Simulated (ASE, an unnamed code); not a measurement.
# A ladder of settings on random fluorite-type alloy of CaF2 and CdF2 (96 atoms), part 2 of 2

One fixed geometry of random fluorite-type alloy of CaF2 and CdF2 (96 atoms) is solved on a ladder of settings. A setting counts as converged where the r.m.s. difference of forces stays under 1 % of the r.m.s. force.

unnamed code; Kohn-Sham DFT, PBE, PAW (set soft_2), plane waves.

The cell: 12 Ca, 64 F and 20 Cd. The host structure and its lattice constant were typed by rule, without a check against the phase diagram. Sampling is at Γ alone, for a cell whose shortest periodic width is 11 Å.

So far. Step 7 (A changed input): The fault in the input: a value that the key doesn't take (magnetization.spin_polarized = 2.5). The fix is to take out magnetization.spin_polarized. Step 8 (Other settings): Forces differ from the reference by 4.8 meV/Å r.m.s., 0.58 % of their size; the pressure by -0.23 GPa and the gap by +0.017 eV.

**10. What the reference run shows (continued)**

ELF in the ac plane at fractional y = 0.003, with atoms of Ca and Cd within 0.2 Å of it. It is the smooth field of the valence electrons, not physical close to the nuclei.

Values, 13 rows by 16 columns, each cell a mean:
```
0.79 0.29 0.03 0.01 0.01 0.03 0.13 0.46 0.51 0.17 0.03 0.01 0.01 0.01 0.19 0.76
0.11 0.04 0.05 0.08 0.12 0.04 0.06 0.08 0.08 0.04 0.04 0.06 0.08 0.04 0.03 0.09
0.01 0.02 0.14 0.72 0.79 0.33 0.02 0.01 0.01 0.03 0.11 0.43 0.49 0.18 0.03 0.01
0.00 0.01 0.18 0.78 0.82 0.35 0.02 0.01 0.01 0.04 0.15 0.55 0.62 0.22 0.03 0.01
0.04 0.04 0.04 0.11 0.15 0.04 0.05 0.04 0.05 0.08 0.07 0.13 0.15 0.06 0.04 0.04
0.39 0.16 0.04 0.02 0.01 0.03 0.09 0.35 0.38 0.12 0.04 0.02 0.01 0.03 0.07 0.29
0.71 0.31 0.04 0.01 0.00 0.02 0.18 0.60 0.66 0.23 0.03 0.01 0.00 0.02 0.13 0.54
0.25 0.10 0.05 0.01 0.01 0.03 0.06 0.20 0.23 0.07 0.04 0.02 0.02 0.03 0.05 0.20
0.03 0.04 0.05 0.27 0.36 0.07 0.03 0.03 0.02 0.04 0.06 0.17 0.19 0.07 0.03 0.02
0.00 0.01 0.22 0.82 0.83 0.46 0.02 0.01 0.00 0.03 0.19 0.61 0.64 0.22 0.03 0.00
0.01 0.03 0.09 0.58 0.68 0.21 0.04 0.02 0.01 0.03 0.11 0.40 0.42 0.13 0.03 0.01
0.15 0.04 0.04 0.03 0.03 0.03 0.05 0.13 0.14 0.06 0.04 0.05 0.06 0.04 0.03 0.12
0.80 0.32 0.02 0.01 0.01 0.02 0.16 0.55 0.61 0.22 0.03 0.01 0.01 0.01 0.20 0.78
```
Columns run along a (10.8 Å), rows up along c (10.8 Å). Atoms in or near the plane, at fractional coordinates: Ca at (0.00, 0.99), Ca at (0.25, 0.24), Cd at (0.01, 0.50), Ca at (0.25, 0.76), Cd at (0.50, 0.00), Cd at (0.74, 0.24), Cd at (0.50, 0.50), Cd at (0.75, 0.75).

Mean Löwdin charges: Ca +1.74, Cd +1.55, F -0.73 e (they miss 0.55 % of the electrons, so they add up to more than the cell's charge). The charge on F changes by +0.016 e for each Cd neighbour that takes the place of another kind, on average. Mean Bader charges: Ca +1.65, Cd +1.47, F -0.77 e.

**11. Local order**

Bonds and neighbours are counted at the geometry of the runs.

Density 5.15 g/cm³, 13.25 Å³ an atom.

Pair distribution functions g(r), in bins of 0.2 Å:

| r (Å) | total | F-F | F-Cd | F-Ca | Cd-Cd | Cd-Ca | Ca-Ca |
| --- | --- | --- | --- | --- | --- | --- | --- |
| 1.90 | 0.03 | 0.00 | 0.00 | 0.18 | 0.00 | 0.00 | 0.00 |
| 2.10 | 0.68 | 0.00 | 1.30 | 1.88 | 0.00 | 0.00 | 0.00 |
| 2.30 | 2.92 | 0.09 | 6.87 | 5.84 | 0.00 | 0.00 | 0.00 |
| 2.50 | 1.99 | 1.36 | 3.12 | 3.12 | 0.00 | 0.00 | 0.00 |
| 2.70 | 1.72 | 3.51 | 0.23 | 0.56 | 0.00 | 0.00 | 0.00 |
| 2.90 | 0.65 | 1.46 | 0.00 | 0.00 | 0.00 | 0.00 | 0.00 |
| 3.10 | 0.02 | 0.05 | 0.00 | 0.00 | 0.00 | 0.00 | 0.00 |
| 3.30 | 0.00 | 0.00 | 0.00 | 0.00 | 0.00 | 0.00 | 0.00 |
| 3.50 | 0.16 | 0.31 | 0.00 | 0.00 | 0.00 | 0.00 | 1.10 |
| 3.70 | 1.69 | 2.54 | 0.00 | 0.00 | 5.09 | 5.36 | 3.54 |
| 3.90 | 2.06 | 2.83 | 0.00 | 0.00 | 7.21 | 7.27 | 6.52 |
| 4.10 | 0.45 | 0.78 | 0.07 | 0.04 | 0.31 | 0.90 | 0.85 |
| 4.30 | 0.95 | 0.03 | 1.90 | 2.46 | 0.00 | 0.00 | 0.00 |
| 4.50 | 2.78 | 0.71 | 5.88 | 4.96 | 0.00 | 0.00 | 0.00 |
| 4.70 | 1.48 | 1.65 | 1.53 | 1.94 | 0.00 | 0.00 | 0.00 |
| 4.90 | 0.22 | 0.47 | 0.03 | 0.03 | 0.00 | 0.00 | 0.00 |
| 5.10 | 0.08 | 0.16 | 0.00 | 0.00 | 0.09 | 0.16 | 0.00 |
| 5.30 | 0.43 | 0.62 | 0.00 | 0.00 | 1.33 | 1.41 | 1.25 |
| 5.50 | 0.51 | 0.70 | 0.03 | 0.09 | 1.35 | 1.98 | 0.92 |
| 5.70 | 0.61 | 0.33 | 0.99 | 1.01 | 0.16 | 0.20 | 0.22 |
| 5.90 | 2.22 | 1.62 | 3.37 | 3.38 | 0.00 | 0.00 | 0.00 |
| 6.10 | 1.63 | 2.67 | 1.03 | 0.93 | 0.00 | 0.00 | 0.00 |
| 6.30 | 0.44 | 0.91 | 0.03 | 0.05 | 0.06 | 0.16 | 0.35 |
| 6.50 | 1.00 | 1.49 | 0.00 | 0.00 | 3.20 | 2.93 | 2.96 |
| 6.70 | 1.58 | 2.19 | 0.13 | 0.19 | 4.82 | 4.72 | 5.19 |
| 6.90 | 1.10 | 0.45 | 1.95 | 1.76 | 0.65 | 0.63 | 0.45 |
| 7.10 | 1.16 | 0.00 | 2.65 | 2.50 | 0.00 | 0.00 | 0.00 |
| 7.30 | 0.24 | 0.05 | 0.38 | 0.65 | 0.05 | 0.04 | 0.00 |

Bonds by pair of elements; cutoffs follow the first minimum of g(r), held within bounds set by covalent radii, and pairs that aren't listed don't count as bonded:

```csv
pair A-B,cutoff (Å),bonds,mean length (Å),spread (Å),shortest (Å),B about A,A about B
F-Cd,2.91,160,2.35,0.118,2.04,2.5,8
F-Ca,3.08,96,2.35,0.147,1.92,1.5,8
```

How many atoms have how many bonded neighbours:

```csv
element,mean,4,8
Ca,8,0,12
Cd,8,0,20
F,4,64,0
```

For some of the pairs, g(r) has its first main peak near 2.69 Å (F-F), 2.35 Å (F-Cd), 2.32 Å (F-Ca), 3.82 Å (Cd-Cd), 3.83 Å (Cd-Ca) and 3.85 Å (Ca-Ca). Counting bonds as in the table, all Ca atoms have 8, all Cd atoms have 8 and all F atoms have 4 bonded neighbours.

A closer look about Ca28, which bears the longest force: 13 atoms, nearest first, numbered in the order of the input, with positions taken from that point.

```csv
atom,x,y,z,distance (Å),bonds,Löwdin charge (e),Fx,Fy,Fz (eV/Å)
Ca28,0.00,0.00,0.00,0.00,8,1.74,-2.90,1.91,-2.59
F36,1.14,-1.01,1.17,1.92,4,-0.73,2.03,-2.70,2.09
F29,1.22,1.43,1.05,2.15,4,-0.75,0.29,0.86,0.70
F80,-1.49,-1.16,1.28,2.28,4,-0.74,0.77,-0.98,-0.53
F26,1.35,-1.24,-1.48,2.36,4,-0.72,-0.67,0.62,-0.43
F75,-1.56,1.30,1.25,2.38,4,-0.74,1.41,1.49,-1.00
F78,-1.55,-1.29,-1.39,2.45,4,-0.72,0.53,0.07,-0.57
F33,1.24,1.60,-1.60,2.58,4,-0.75,0.29,-0.78,0.02
F83,-1.45,1.48,-1.63,2.64,4,-0.73,-0.54,-0.18,0.49
Cd31,2.55,-2.56,-0.16,3.61,8,1.56,0.51,-0.69,0.61
Cd46,2.64,0.15,2.53,3.66,8,1.56,-0.63,-0.12,0.76
Cd37,-0.07,-2.70,2.49,3.67,8,1.55,0.06,0.83,0.50
Ca94,-2.76,0.10,2.49,3.72,8,1.74,-0.48,-0.19,1.07
```

The column of bonds counts only the pairs F-Cd within 2.91 Å, F-Ca within 3.08 Å; other neighbours, such as metal atoms beside each other in a compound, aren't counted, and periodic images can show an atom twice.

**12. Outcome**

```
free energy per atom                             : -2486.5841 eV/atom
density                                          : 5.15 g/cm³
pressure                                         : 7.133 GPa
r.m.s. force component                           : 0.8303 eV/Å
gap (highest filled to lowest empty level) : 3.284 eV
wall time of the 6 DFT runs                      : 8.8 min
```

What this shows: Tightening the reference moves its forces by 0.070 % with a cutoff of 600 eV, within the tolerance. No finished run tests a denser k-mesh on its own, so convergence there is open. Of the other numerical variants, support functions medium (0.092 %) and cutoff 350 eV (0.75 %) stay within 1 % of the reference. The change to norm-conserving potentials (1320 eV) moves the forces by 3.2 meV/Å r.m.s. (0.39 %). Left aside here: hamiltonian.pseudopotentials.accuracy = "standard" and hamiltonian.pseudopotentials.kind = "nc" (4.8 meV/Å). At 96 atoms the run with support functions medium takes roughly 1.7 times the time of plane waves (whose run also made extra analyses, so the like-for-like ratio is larger), in 13 SCF cycles against 9. In energy the support functions at preset levels lie below plane waves at 420 eV. Their grid holds more waves than that cutoff, so part of the difference is likely the reference's own basis error.

Between filled and empty levels lie 3.28 eV at Γ alone; the mesh holds the band edges only if they fold onto it, so the gap at this level can be narrower or closed, while semilocal functionals tend to narrow gaps against experiment. Counting bonds as in the table, all Ca atoms have 8, all Cd atoms have 8 and all F atoms have 4 bonded neighbours.

**Limits.** The geometry was built by rule, was displaced at random and isn't relaxed at this level: its force components are 0.83 eV/Å r.m.s. The pressure of 7.1 GPa belongs to a cell and atoms that aren't relaxed at this level.

Wall times in the study that this comes from, which may hold more runs than are used here (Ca3Cd5F16, 96 atoms), on shared hosts:

| program | run | level | k-mesh | cutoff | hardware | wall time |
| --- | --- | --- | --- | --- | --- | --- |
| ASE | building the cell | – | – | – | 1 thread of Intel Xeon at 2.80GHz (Skylake/Cascade Lake) | 1.7 s |
| unnamed code | SCF and DOS | PBE | 1×1×1 | 420 eV | 8 threads of Arm Neoverse V1 | 92 s |
| unnamed code | SCF and DOS | PBE, medium-accuracy support functions | 1×1×1 | 631 eV | 8 threads of Arm Neoverse V1 | 2.5 min |
| unnamed code | SCF and DOS | PBE | 1×1×1 | 600 eV | 8 threads of Arm Neoverse V1 | 32 s |
| unnamed code | SCF and DOS | PBE | 1×1×1 | 350 eV | 8 threads of Arm Neoverse V1 | 16 s |
| unnamed code | SCF and DOS | PBE | 1×1×1 | 1320 eV | 8 threads of Arm Neoverse V1 | 1.9 min |
| unnamed code | SCF and DOS | PBE | 1×1×1 | 1387.8 eV | 8 threads of Arm Neoverse V1 | 2 min |

[Logs are printed without paths, hosts, clocks, repeated set-up lines and the standing remarks that a program may print on its own settings, such as how far it seeks lower states.]

[Hosts, paths, dates, database ids (printed as entryN), source tags and the programs' standing remarks are cut or masked in the printed files.]
